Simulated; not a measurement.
# (AlN)3(ZnO)1 [0001] superlattice, started as wurtzite: phonon inputs changed

Which inputs matter for the phonons of (AlN)3(ZnO)1 [0001] superlattice, started as wurtzite, and which break the run?

Program: an electronic-structure code. Level of theory: DFT PBEsol, scalar-relativistic, plane waves, PAW. Results are calculated unless marked as measured.

The structure was built from a prototype and need not be the compound's stable phase.

## 1. The starting structure

Symmetry: P3m1, No. 156, trigonal system. The conventional cell has a = 3.166 Å, b = 3.166 Å, c = 10.166 Å, α = 90.00°, β = 90.00°, γ = 120.00°. Al has 1 N at 1.86 Å and 3 O at 1.88 Å nearest. Al has 4 N at 1.86 to 1.94 Å nearest. Nearest to Al lie 4 N at 1.87 to 1.94 Å. Nearest to N lie 4 Al at 1.86 to 1.94 Å. Nearest to N lie 1 Al at 1.87 Å and 3 Zn at 1.87 Å. Farther neighbours and most contacts between anions are not listed.

## 2. Zone-centre response

The cell comes from relaxations at this level that are not shown. The zone centre is the only wavevector solved here; it holds the modes that light can see, as far as symmetry allows. No field response is asked, since the mesh shows no gap.

The input, input.yaml:

```yaml
crystal:
  lattice:
    - [3.1659383627, 0.0, 0.0]
    - [-1.5829691814, 2.7417830489, 0.0]
    - [0.0, 0.0, 10.1662990259]
  atoms:
    - { symbol: Al, position: [0.3333333333, 0.6666666667, 0.0052128752] }
    - { symbol: Al, position: [0.6666666667, 0.3333333333, 0.2521581964] }
    - { symbol: Al, position: [0.3333333333, 0.6666666667, 0.4997221103] }
    - { symbol: "N", position: [0.3333333333, 0.6666666667, 0.1878886705] }
    - { symbol: "N", position: [0.6666666667, 0.3333333333, 0.4348984049] }
    - { symbol: "N", position: [0.3333333333, 0.6666666667, 0.6832782384] }
    - { symbol: O, position: [0.6666666667, 0.3333333333, 0.9635637436] }
    - { symbol: Zn, position: [0.6666666667, 0.3333333333, 0.7232777607] }
kpoints:
  mp_grid: { grid: [15, 15, 4] }
hamiltonian:
  xc: pbesol
scf:
  occupations: { method: methfessel_paxton, width: 0.2 }
output:
  eigenvalues: true
phonons:
  method: dfpt
```

Run with:

```
> dft run input.yaml --threads 8 --pin off --max-ram 14336MiB --backend cpu --events-out ev --progress --plain --runs-dir out
```

Numbers of over 12 decimals in the logs are rounded to 6 here.

Output:

```text
Engine: dft, x86_64-unknown-linux-gnu
Pseudopotentials: kind: paw
Pseudopotential: Al, paw, valence charge 3, recommended cutoff 420 eV (normal), Al.paw
Pseudopotential: N, paw, valence charge 5, recommended cutoff 420 eV (normal), N.paw
Pseudopotential: O, paw, valence charge 6, recommended cutoff 420 eV (normal), O.paw
Pseudopotential: Zn, paw, valence charge 12, recommended cutoff 420 eV (normal), Zn.paw
Functional definition: PBEsol
  exchange = pbesol_x
  correlation = pbesol_c
Crystal: 8 atoms, lattice volume = 88.247 Å³
Basis set: ecut = 420 eV, 1701 PW (Γ), exchange–correlation on 48×48×144 points (8 copies of the dense FFT grid, shifted against one another)
Bands: 29, of which v1, the nominal top of the filled ones, is band 21 counted from 1 (20 counted from 0)
Symmetry: 6 space group operations
k-points: 248 of 900 (irreducible under 2 space group operations, time reversal used)
Non-local potential: Al, projectors of the file, l = 0: 2, l = 1: 2, l = 2: 1
Non-local potential: N, projectors of the file, l = 0: 2, l = 1: 2, l = 2: 1
Non-local potential: O, projectors of the file, l = 0: 2, l = 1: 2, l = 2: 1
Non-local potential: Zn, projectors of the file, l = 0: 2, l = 1: 2, l = 2: 3, l = 3: 1
PAW form: soft (Blöchl's): semilocal exchange-correlation on the pseudo side does not see the compensation charge
PAW frozen core: Al, regenerated for the run's functional, and the local potential with it (the file was generated under x = pbe(κ = 0.804, μ = 0.219515), c = pbe(β = 0.066725))
PAW frozen core: N, regenerated for the run's functional, and the local potential with it (the file was generated under x = pbe(κ = 0.804, μ = 0.219515), c = pbe(β = 0.066725))
PAW frozen core: O, regenerated for the run's functional, and the local potential with it (the file was generated under x = pbe(κ = 0.804, μ = 0.219515), c = pbe(β = 0.066725))
PAW frozen core: Zn, regenerated for the run's functional, and the local potential with it (the file was generated under x = pbe(κ = 0.804, μ = 0.219515), c = pbe(β = 0.066725))
PAW one-centre angular grid: Al, 110 points (default); XC on 64 Gauss nodes
PAW one-centre angular grid: N, 110 points (default); XC on 64 Gauss nodes
PAW one-centre angular grid: O, 110 points (default); XC on 64 Gauss nodes
PAW one-centre angular grid: Zn, 590 points (default); XC on 64 Gauss nodes
Initial density: superposition of atomic densities (neutral atoms: chi_scale 0, normalization atom), corrected by the library's trained network
Initial wavefunctions: pseudopotential atomic-orbital guess
Functional: x = pbesol(κ = 0.804, μ = 0.123457), c = pbesol(β = 0.046)
SCF iter   1: F=—  HF=-6558.761527 eV  |F-HF|=—  |Δ(HF+E_count)|=         —  Δρ=1.25e-2  dr2=2.40e-1  ethr=1.77e-3  ⟨swp⟩=6.1  Hψ=36346  notcnv=0
preconditioner: auto → Kerker (q_TF=auto, 2.411 Å⁻¹)  [metal: Δε(μ)=0.048 eV  Ē_g=12.504 eV  σ=0.200 eV  W_gap=0.20  n_scr=24 (ndim 8)  ℏωp=25.6 eV  f_vac=0.000  D(μ)=0.62/eV (n_scr^D=2)]
SCF iter   2: F=—  HF=-6558.719441 eV  |F-HF|=—  |Δ(HF+E_count)|=   4.21e-2  S|Δr|=    0.00e0  Δρ=3.56e-3  dr2=6.11e-2  ethr=5.71e-4  ⟨swp⟩=1.2  Hψ=9787  notcnv=0
SCF iter   3: F=—  HF=-6558.712908 eV  |F-HF|=—  |Δ(HF+E_count)|=   6.53e-3  S|Δr|=    0.00e0  Δρ=1.94e-3  dr2=3.76e-2  ethr=1.45e-4  ⟨swp⟩=1.0  Hψ=6495  notcnv=0
SCF iter   4: F=—  HF=-6558.708982 eV  |F-HF|=—  |Δ(HF+E_count)|=   3.93e-3  S|Δr|=    0.00e0  Δρ=2.56e-3  dr2=9.21e-3  ethr=8.94e-5  ⟨swp⟩=1.8  Hψ=9174  notcnv=0
SCF iter   5: F=—  HF=-6558.706800 eV  |F-HF|=—  |Δ(HF+E_count)|=   2.18e-3  S|Δr|=    0.00e0  Δρ=8.05e-4  dr2=4.09e-3  ethr=2.19e-5  ⟨swp⟩=2.0  Hψ=12191  notcnv=0  defer=5
SCF iter   6: F=—  HF=-6558.706248 eV  |F-HF|=—  |Δ(HF+E_count)|=   5.52e-4  S|Δr|=    0.00e0  Δρ=5.66e-4  dr2=1.79e-3  ethr=9.73e-6  ⟨swp⟩=1.8  Hψ=9442  notcnv=0  defer=5
SCF iter   7: F=—  HF=-6558.705884 eV  |F-HF|=—  |Δ(HF+E_count)|=   3.64e-4  S|Δr|=    0.00e0  Δρ=3.52e-4  dr2=5.63e-4  ethr=4.27e-6  ⟨swp⟩=1.9  Hψ=10500  notcnv=0  defer=8
SCF iter   8: F=—  HF=-6558.705768 eV  |F-HF|=—  |Δ(HF+E_count)|=   1.16e-4  S|Δr|=    0.00e0  Δρ=2.33e-4  dr2=1.30e-4  ethr=1.34e-6  ⟨swp⟩=2.6  Hψ=11258  notcnv=0  defer=8
SCF iter   9: F=—  HF=-6558.705741 eV  |F-HF|=—  |Δ(HF+E_count)|=   2.72e-5  S|Δr|=    0.00e0  Δρ=9.45e-5  dr2=2.38e-5  ethr=3.10e-7  ⟨swp⟩=2.7  Hψ=10071  notcnv=0  defer=8
SCF iter  10: F=—  HF=-6558.705742 eV  |F-HF|=—  |Δ(HF+E_count)|=   1.04e-6  S|Δr|=    0.00e0  Δρ=8.25e-5  dr2=1.22e-5  ethr=5.66e-8  ⟨swp⟩=2.9  Hψ=11723  notcnv=0  defer=8
[...]
SCF iter  12: F=—  HF=-6558.705741 eV  |F-HF|=—  |Δ(HF+E_count)|=   9.40e-8  S|Δr|=    0.00e0  Δρ=1.31e-5  dr2=7.65e-7  ethr=6.89e-9  ⟨swp⟩=2.0  Hψ=10321  notcnv=0  defer=8
SCF iter  13: F=—  HF=-6558.705741 eV  |F-HF|=—  |Δ(HF+E_count)|=   8.12e-8  S|Δr|=    0.00e0  Δρ=1.08e-5  dr2=4.21e-7  ethr=1.82e-9  ⟨swp⟩=2.2  Hψ=11251  notcnv=0  defer=8
SCF iter  14: F=—  HF=-6558.705740 eV  |F-HF|=—  |Δ(HF+E_count)|=   1.09e-7  S|Δr|=    0.00e0  Δρ=7.52e-6  dr2=5.96e-8  ethr=1.00e-9  ⟨swp⟩=2.7  Hψ=11046  notcnv=0  defer=8
SCF iter  15: F=—  HF=-6558.705740 eV  |F-HF|=—  |Δ(HF+E_count)|=   7.87e-9  S|Δr|=    0.00e0  Δρ=2.30e-6  dr2=1.43e-8  ethr=1.42e-10  ⟨swp⟩=2.0  Hψ=10324  notcnv=0  defer=8
SCF iter  16: F=—  HF=-6558.705740 eV  |F-HF|=—  |Δ(HF+E_count)|=   1.91e-9  S|Δr|=    0.00e0  Δρ=3.61e-6  dr2=9.41e-9  ethr=3.40e-11  ⟨swp⟩=2.0  Hψ=10012  notcnv=0  defer=8
SCF iter  17: F=—  HF=-6558.705740 eV  |F-HF|=—  |Δ(HF+E_count)|=   3.91e-9  S|Δr|=    0.00e0  Δρ=1.24e-6  dr2=5.29e-9  ethr=2.24e-11  ⟨swp⟩=2.0  Hψ=10000  notcnv=0  defer=8
SCF iter  18: F=—  HF=-6558.705740 eV  |F-HF|=—  |Δ(HF+E_count)|=  4.62e-10  S|Δr|=    0.00e0  Δρ=6.90e-7  dr2=1.58e-9  ethr=1.26e-11  ⟨swp⟩=1.0  Hψ=6494  notcnv=0  defer=8
SCF iter  19: F=—  HF=-6558.705740 eV  |F-HF|=—  |Δ(HF+E_count)|=  3.33e-10  S|Δr|=    0.00e0  Δρ=2.22e-7  dr2=4.25e-10  ethr=3.77e-12  ⟨swp⟩=2.1  Hψ=10921  notcnv=0  defer=8
SCF iter  20: F=—  HF=-6558.705740 eV  |F-HF|=—  |Δ(HF+E_count)|=  4.91e-11  S|Δr|=    0.00e0  Δρ=1.23e-7  dr2=4.98e-11  ethr=1.01e-12  ⟨swp⟩=2.5  Hψ=10175  notcnv=0  defer=8
SCF iter  21: F=-6558.705740 eV  HF=-6558.705740 eV  |F-HF|=4.55e-12  |Δ(HF+E_count)|=  8.19e-12  S|Δr|=    0.00e0  Δρ=4.70e-8  dr2=5.69e-12  ethr=1.00e-12  ⟨swp⟩=9.8  Hψ=38689  notcnv=0
SCF 1 converged in 21 iterations: F = -6558.705740 eV  dr2 = 5.69e-12
  greatest PAW one-centre occupation: 0.985 electrons in one spin orbital (limit 2), on the Zn atom at site 7 (counted from 0), in its partial waves of l = 2
DFPT response loops at Γ: preconditioner auto → Kerker (q_TF=auto, 2.411 Å⁻¹) (partly filled bands, converged f_vac=0.000); β = 1.00, the filter's whole step (`scf.mixing.beta` (0.50) is not read by the response loops under this deck's `scf.mixing.preconditioner`; to damp them name `kerker` or `kerker_dos`, under which they read `scf.mixing.beta`, and type it under 1.00, their step now; both keys bind the ground state too); Broyden in place of MSR1
SCF converged after 21 iterations
Stability not checked: this state was not tested for a lower state beside it, because cold or Methfessel-Paxton smearing, or corrected tetrahedra, fill the levels in a way that the test cannot read (fill_not_monotonic; see scf.lower_state_search)
Free energy (F): -6558.705740 eV
Harris-Foulkes:  -6558.705740 eV  (|F-HF|=4.55e-12)
Internal energy: -6558.702130 eV  (E = F + TS)
E sigma→0 (E₀):  -6558.704838 eV
Entropy (-TS):   -0.003610 eV (-0.451 meV/atom)
Fermi energy:    9.623626 eV
--- Per-component energies (eV) ---
  E_band       = 71.242543
  E_kinetic    = 779.487088
  E_local      = -3582.371567  (includes V_loc(G=0)·N_el)
  E_nonlocal   = 829.387140
  E_hartree    = 1505.002748
  E_xc         = -510.200289
  E_vxc        = -467.937405  (∫ρ·V_xc dr)
  E_paw        = -3673.737734  (= ΣΔE_a)
  E_vpaw       = -497.330556  (= ΣTr[D̂ρ^β])
  E_aug_tail   = 0.002373  (compensation charges beyond the density's cutoff)
  E_ewald      = -1907.246245
  E_core_change = 0.974356  (= ΣΔE_core)
  E_smearing   = -0.003610  (= −TS)
  E_closure    = 0.000000  (closes the sum)
  Σ components = -6558.705740   (vs F -6558.705740, Δ=0.00e0)
--- Band table (eV; the first three rows and the last of 248) ---
  k-point 0: bands = [... 17 lower, 6.8287, 6.8287, 8.8500, 9.8672, 9.8672, 11.9352, 12.5763, 13.4131, ... 4 higher]
  k-point 1: bands = [... 17 lower, 6.8292, 6.8292, 9.0666, 9.8673, 9.8673, 11.6831, 12.6749, 13.5124, ... 4 higher]
  k-point 2: bands = [... 17 lower, 6.8297, 6.8297, 9.2781, 9.8674, 9.8674, 11.4625, 12.7286, 13.6123, ... 4 higher]
  k-point 247: bands = [... 17 lower, 5.1736, 6.1095, 6.8123, 7.2528, 11.7596, 12.7180, 13.1983, 13.9233, ... 4 higher]
--- Phonons (Γ-DFPT): 16 representative perturbations + reference, on 248 of 900 k-points (Σ response iterations 56) ---
  k mesh reduced under 2 symmetry operations, with k and −k counted as one. Each operation leaves every solved perturbation unchanged. A smaller set is not used because it would not reduce the number of displacements times k-points to solve
  ASR residual: 8.196e-4 → 0.000e0 eV/Å²; symmetrization residual: 2.337e-4 eV/Å²
  ASR residual per site (eV/Å²): 6.12e-4 8.20e-4 2.52e-4 2.43e-4 2.37e-4 4.42e-5 3.49e-5 7.75e-5
  Γ frequencies (cm⁻¹): 0.00 0.00 0.00 83.52 83.52 153.04 153.04 162.28 207.28 207.28 274.73 388.81 512.42 529.81 529.81 559.29 559.29 567.95 567.95 615.53 615.53 653.86 759.07 809.73
  non-analytic LO–TO correction: not included (Born effective charges unavailable; polar crystals: no LO–TO splitting at Γ)
```

Run time: 2.3 min. Hardware: 8 threads of Intel Xeon Platinum 8259CL at 2.50GHz (Skylake/Cascade Lake), shared host; peak memory 2.4 GiB.

Reading the cycles: dr2 is the Hartree energy of the density residual (eV), the measure of convergence; HF is the Harris–Foulkes estimate of the energy, which meets the free energy F at convergence.

This step gave:

```yaml
volume_per_atom: 11.03 Å³
gap_on_the_k_mesh: 0 eV
sum_rule_residual_before_enforcement: 8.20e-4 eV/Å²
point_group: 3m
highest_optical_mode_at_the_zone_centre_no_lo_to_term: 809.7 cm⁻¹
lowest_optical_zone_centre_mode: 83.52 cm⁻¹
```

Patterns of degenerate modes are one choice out of their space. Modes at Γ, with each element's share of the kinetic energy:

| mode | frequency (cm⁻¹) | symmetry | Al % | N % | O % | Zn % |
| --- | --- | --- | --- | --- | --- | --- |
| 1 | 0.0 | acoustic | 40 | 21 | 8 | 32 |
| 2 | 0.0 | acoustic | 40 | 21 | 8 | 32 |
| 3 | 0.0 | acoustic | 40 | 21 | 8 | 32 |
| 4 | 83.5 | E | 30 | 14 | 12 | 44 |
| 5 | 83.5 | E | 30 | 14 | 12 | 44 |
| 6 | 153.0 | E | 61 | 20 | 12 | 7 |
| 7 | 153.0 | E | 61 | 20 | 12 | 7 |
| 8 | 162.3 | A1 | 22 | 9 | 12 | 57 |
| 9 | 207.3 | E | 70 | 23 | 5 | 1 |
| 10 | 207.3 | E | 70 | 23 | 5 | 1 |
| 11 | 274.7 | A1 | 53 | 22 | 14 | 10 |
| 12 | 388.8 | A1 | 34 | 21 | 44 | 0 |
| 13 | 512.4 | A1 | 68 | 14 | 17 | 0 |
| 14 | 529.8 | E | 37 | 0 | 63 | 0 |
| 15 | 529.8 | E | 37 | 0 | 63 | 0 |
| 16 | 559.3 | E | 30 | 70 | 0 | 0 |
| 17 | 559.3 | E | 30 | 70 | 0 | 0 |
| 18 | 568.0 | E | 32 | 68 | 0 | 0 |
| 19 | 568.0 | E | 32 | 68 | 0 | 0 |
| 20 | 615.5 | E | 0 | 84 | 0 | 15 |
| 21 | 615.5 | E | 0 | 84 | 0 | 15 |
| 22 | 653.9 | A1 | 26 | 70 | 4 | 0 |
| 23 | 759.1 | A1 | 31 | 68 | 1 | 0 |
| 24 | 809.7 | A1 | 26 | 74 | 1 | 0 |

Displacements in mode 4 (83.5 cm⁻¹), the largest set to 1:
```
Al1 -1.00 -0.13  0.00
Al2 -0.72 -0.09  0.00
Al3 -0.02  0.00  0.00
N4  -0.76 -0.10  0.00
N5  -0.10 -0.01  0.00
N6   0.87  0.11  0.00
O7  -0.99 -0.13  0.00
Zn8  0.96  0.12  0.00
```

Displacements in mode 17 (559.3 cm⁻¹), the largest set to 1:
```
Al1  0.00  0.00  0.00
Al2  0.12  0.00  0.00
Al3 -0.49  0.00  0.00
N4  -0.35  0.00  0.00
N5   1.00  0.00  0.00
N6  -0.03  0.00  0.00
O7   0.04  0.00  0.00
Zn8  0.01  0.00  0.00
```

Before it was imposed, the acoustic sum rule was missed by 8.2e-4 eV/Å². Small misses are needed for a sound result but don't prove that mesh and cutoff are converged. The lowest optical mode is real, 83.5 cm⁻¹.

## 3. Test: a smaller cell

The change under test: a smaller cell. A smaller cell should stiffen most modes. Against the base run the input also has a 2×2×1 q mesh, a 16×16×4 k mesh and a cap on SCF iterations.

Changes to input.yaml since step 2:

```diff
@@ -2,5 +2,5 @@
   lattice:
-    - [3.1659383627, 0.0, 0.0]
-    - [-1.5829691814, 2.7417830489, 0.0]
-    - [0.0, 0.0, 10.1662990259]
+    - [3.0076414445, 0.0, 0.0]
+    - [-1.5038207223, 2.6046938964, 0.0]
+    - [0.0, 0.0, 9.6579840746]
   atoms:
@@ -15,3 +15,3 @@
 kpoints:
-  mp_grid: { grid: [15, 15, 4] }
+  mp_grid: { grid: [16, 16, 4] }
 hamiltonian:
@@ -20,2 +20,3 @@
   occupations: { method: methfessel_paxton, width: 0.2 }
+  max_iter: 70
 output:
@@ -24 +25,9 @@
   method: dfpt
+  qmesh: [2, 2, 1]
+  temperatures: { t_max: 1000, t_step: 50 }
+  qpath:
+    path:
+      - [[0.0, 0.0, 0.0], [0.5, 0.0, 0.0], [0.33333333, 0.33333333, 0.0], [0.0, 0.0, 0.0], [0.0, 0.0, 0.5], [0.5, 0.0, 0.5], [0.33333333, 0.33333333, 0.5], [0.0, 0.0, 0.5]]
+      - [[0.5, 0.0, 0.5], [0.5, 0.0, 0.0]]
+      - [[0.33333333, 0.33333333, 0.5], [0.33333333, 0.33333333, 0.0]]
+    npoints: 10
```

Output:

```text
Engine: dft, x86_64-unknown-linux-gnu
Pseudopotentials: kind: paw
Pseudopotential: Al, paw, valence charge 3, recommended cutoff 420 eV (normal), Al.paw
Pseudopotential: N, paw, valence charge 5, recommended cutoff 420 eV (normal), N.paw
Pseudopotential: O, paw, valence charge 6, recommended cutoff 420 eV (normal), O.paw
Pseudopotential: Zn, paw, valence charge 12, recommended cutoff 420 eV (normal), Zn.paw
Functional definition: PBEsol
  exchange = pbesol_x
  correlation = pbesol_c
Crystal: 8 atoms, lattice volume = 75.661 Å³
Basis set: ecut = 420 eV, 1425 PW (Γ), exchange–correlation on 48×48×144 points (8 copies of the dense FFT grid, shifted against one another)
Bands: 29, of which v1, the nominal top of the filled ones, is band 21 counted from 1 (20 counted from 0)
Symmetry: 6 space group operations
k-points: 111 of 1024 (time reversal used)
Non-local potential: Al, projectors of the file, l = 0: 2, l = 1: 2, l = 2: 1
Non-local potential: N, projectors of the file, l = 0: 2, l = 1: 2, l = 2: 1
Non-local potential: O, projectors of the file, l = 0: 2, l = 1: 2, l = 2: 1
Non-local potential: Zn, projectors of the file, l = 0: 2, l = 1: 2, l = 2: 3, l = 3: 1
PAW form: soft (Blöchl's): semilocal exchange-correlation on the pseudo side does not see the compensation charge
PAW frozen core: Al, regenerated for the run's functional, and the local potential with it (the file was generated under x = pbe(κ = 0.804, μ = 0.219515), c = pbe(β = 0.066725))
PAW frozen core: N, regenerated for the run's functional, and the local potential with it (the file was generated under x = pbe(κ = 0.804, μ = 0.219515), c = pbe(β = 0.066725))
PAW frozen core: O, regenerated for the run's functional, and the local potential with it (the file was generated under x = pbe(κ = 0.804, μ = 0.219515), c = pbe(β = 0.066725))
PAW frozen core: Zn, regenerated for the run's functional, and the local potential with it (the file was generated under x = pbe(κ = 0.804, μ = 0.219515), c = pbe(β = 0.066725))
PAW one-centre angular grid: Al, 110 points (default); XC on 64 Gauss nodes
PAW one-centre angular grid: N, 110 points (default); XC on 64 Gauss nodes
PAW one-centre angular grid: O, 110 points (default); XC on 64 Gauss nodes
PAW one-centre angular grid: Zn, 590 points (default); XC on 64 Gauss nodes
Initial density: superposition of atomic densities (neutral atoms: chi_scale 0, normalization atom), corrected by the library's trained network
Initial wavefunctions: pseudopotential atomic-orbital guess
Functional: x = pbesol(κ = 0.804, μ = 0.123457), c = pbesol(β = 0.046)
SCF iter   1: F=—  HF=-6557.490415 eV  |F-HF|=—  |Δ(HF+E_count)|=         —  Δρ=1.42e-2  dr2=3.47e-1  ethr=1.77e-3  ⟨swp⟩=6.6  Hψ=16888  notcnv=0
[...]
SCF iter   8: F=—  HF=-6557.409703 eV  |F-HF|=—  |Δ(HF+E_count)|=   2.64e-4  S|Δr|=    0.00e0  Δρ=2.63e-4  dr2=1.41e-4  ethr=2.55e-6  ⟨swp⟩=2.6  Hψ=5122  notcnv=0  defer=105
SCF iter   9: F=—  HF=-6557.409681 eV  |F-HF|=—  |Δ(HF+E_count)|=   2.19e-5  S|Δr|=    0.00e0  Δρ=1.61e-4  dr2=5.07e-5  ethr=3.36e-7  ⟨swp⟩=2.5  Hψ=4834  notcnv=0  defer=105
SCF iter  10: F=—  HF=-6557.409680 eV  |F-HF|=—  |Δ(HF+E_count)|=   6.92e-7  S|Δr|=    0.00e0  Δρ=9.98e-5  dr2=1.52e-5  ethr=1.21e-7  ⟨swp⟩=2.0  Hψ=5048  notcnv=0  defer=105
SCF iter  11: F=—  HF=-6557.409678 eV  |F-HF|=—  |Δ(HF+E_count)|=   2.50e-6  S|Δr|=    0.00e0  Δρ=4.56e-5  dr2=2.84e-6  ethr=3.61e-8  ⟨swp⟩=2.2  Hψ=4703  notcnv=0  defer=105
SCF iter  12: F=—  HF=-6557.409677 eV  |F-HF|=—  |Δ(HF+E_count)|=   8.35e-7  S|Δr|=    0.00e0  Δρ=1.92e-5  dr2=1.28e-6  ethr=6.76e-9  ⟨swp⟩=2.6  Hψ=4793  notcnv=0  defer=116
SCF iter  13: F=—  HF=-6557.409676 eV  |F-HF|=—  |Δ(HF+E_count)|=   3.31e-7  S|Δr|=    0.00e0  Δρ=1.78e-5  dr2=4.13e-7  ethr=3.06e-9  ⟨swp⟩=2.6  Hψ=5294  notcnv=0  defer=117
SCF iter  14: F=—  HF=-6557.409676 eV  |F-HF|=—  |Δ(HF+E_count)|=   8.00e-8  S|Δr|=    0.00e0  Δρ=6.92e-6  dr2=4.65e-8  ethr=9.84e-10  ⟨swp⟩=2.1  Hψ=4432  notcnv=0  defer=118
SCF iter  15: F=—  HF=-6557.409676 eV  |F-HF|=—  |Δ(HF+E_count)|=   1.03e-8  S|Δr|=    0.00e0  Δρ=2.77e-6  dr2=1.04e-8  ethr=1.11e-10  ⟨swp⟩=2.0  Hψ=4547  notcnv=0  defer=118
SCF iter  16: F=—  HF=-6557.409676 eV  |F-HF|=—  |Δ(HF+E_count)|=  8.62e-10  S|Δr|=    0.00e0  Δρ=9.46e-7  dr2=1.25e-9  ethr=2.48e-11  ⟨swp⟩=2.7  Hψ=5030  notcnv=0  defer=118
SCF iter  17: F=—  HF=-6557.409676 eV  |F-HF|=—  |Δ(HF+E_count)|=  1.68e-10  S|Δr|=    0.00e0  Δρ=4.53e-7  dr2=2.20e-10  ethr=2.97e-12  ⟨swp⟩=2.0  Hψ=4335  notcnv=0  defer=118
SCF iter  18: F=—  HF=-6557.409676 eV  |F-HF|=—  |Δ(HF+E_count)|=  7.82e-11  S|Δr|=    0.00e0  Δρ=2.60e-7  dr2=3.53e-11  ethr=1.00e-12  ⟨swp⟩=2.0  Hψ=4453  notcnv=0  defer=118
SCF iter  19: F=—  HF=-6557.409676 eV  |F-HF|=—  |Δ(HF+E_count)|=  3.64e-12  S|Δr|=    0.00e0  Δρ=6.26e-8  dr2=1.18e-11  ethr=1.00e-12  ⟨swp⟩=11.7  Hψ=17474  notcnv=0
SCF iter  20: F=-6557.409676 eV  HF=-6557.409676 eV  |F-HF|=3.64e-12  |Δ(HF+E_count)|=  2.73e-12  S|Δr|=    0.00e0  Δρ=2.58e-8  dr2=2.17e-12  ethr=1.00e-12  ⟨swp⟩=5.0  Hψ=11203  notcnv=0
SCF 1 converged in 20 iterations: F = -6557.409676 eV  dr2 = 2.17e-12
[...]
phonons: the bands overlap, so this run is a metal and interpolates without the dipole-dipole term. If the crystal is really an insulator or semiconductor, its LO-TO splitting is missing
NSCF: frozen V_eff on 111 k-points
WARN: eigensolver did not converge in 3 slots of this pass, the one above among them; of largest residual over every band (k=39): 1 band(s) unlocked (lowest unlocked band 28, counted from 0; max residual 1.25e-5 eV among the unlocked bands, 1.25e-5 eV over every band); of lowest unlocked band (k=13): band 28
NSCF: frozen V_eff on 282 k-points
DFPT response loops at q = (0, 0, 0) (fractional): preconditioner auto → Kerker (q_TF=auto, 2.473 Å⁻¹) (partly filled bands, converged f_vac=0.000); β = 1.00, the filter's whole step (`scf.mixing.beta` (0.50) is not read by the response loops under this deck's `scf.mixing.preconditioner`; to damp them name `kerker` or `kerker_dos`, under which they read `scf.mixing.beta`, and type it under 1.00, their step now; both keys bind the ground state too); Broyden in place of MSR1
NSCF: frozen V_eff on 564 k-points
DFPT response loops at q = (0, -0.5, 0) (fractional): mixed as the last ones told, above
```

The job ended after 4 min (8 threads; peak memory 1.9 GiB).

The run was cut off at the time limit after its SCF cycle had converged; no result of it is taken.

The program's message: “Warning: RAYON”

The fault put into the input: a cell 5 % too short on each side.

(Continued in part 2 of 2.)

[Logs are printed without paths, hosts, clocks, repeated set-up lines and the standing remarks that a program may print on its own settings, such as how far it seeks lower states.]

[Hosts, paths, dates, database ids (printed as entryN), source tags and the programs' standing remarks are cut or masked in the printed files.]
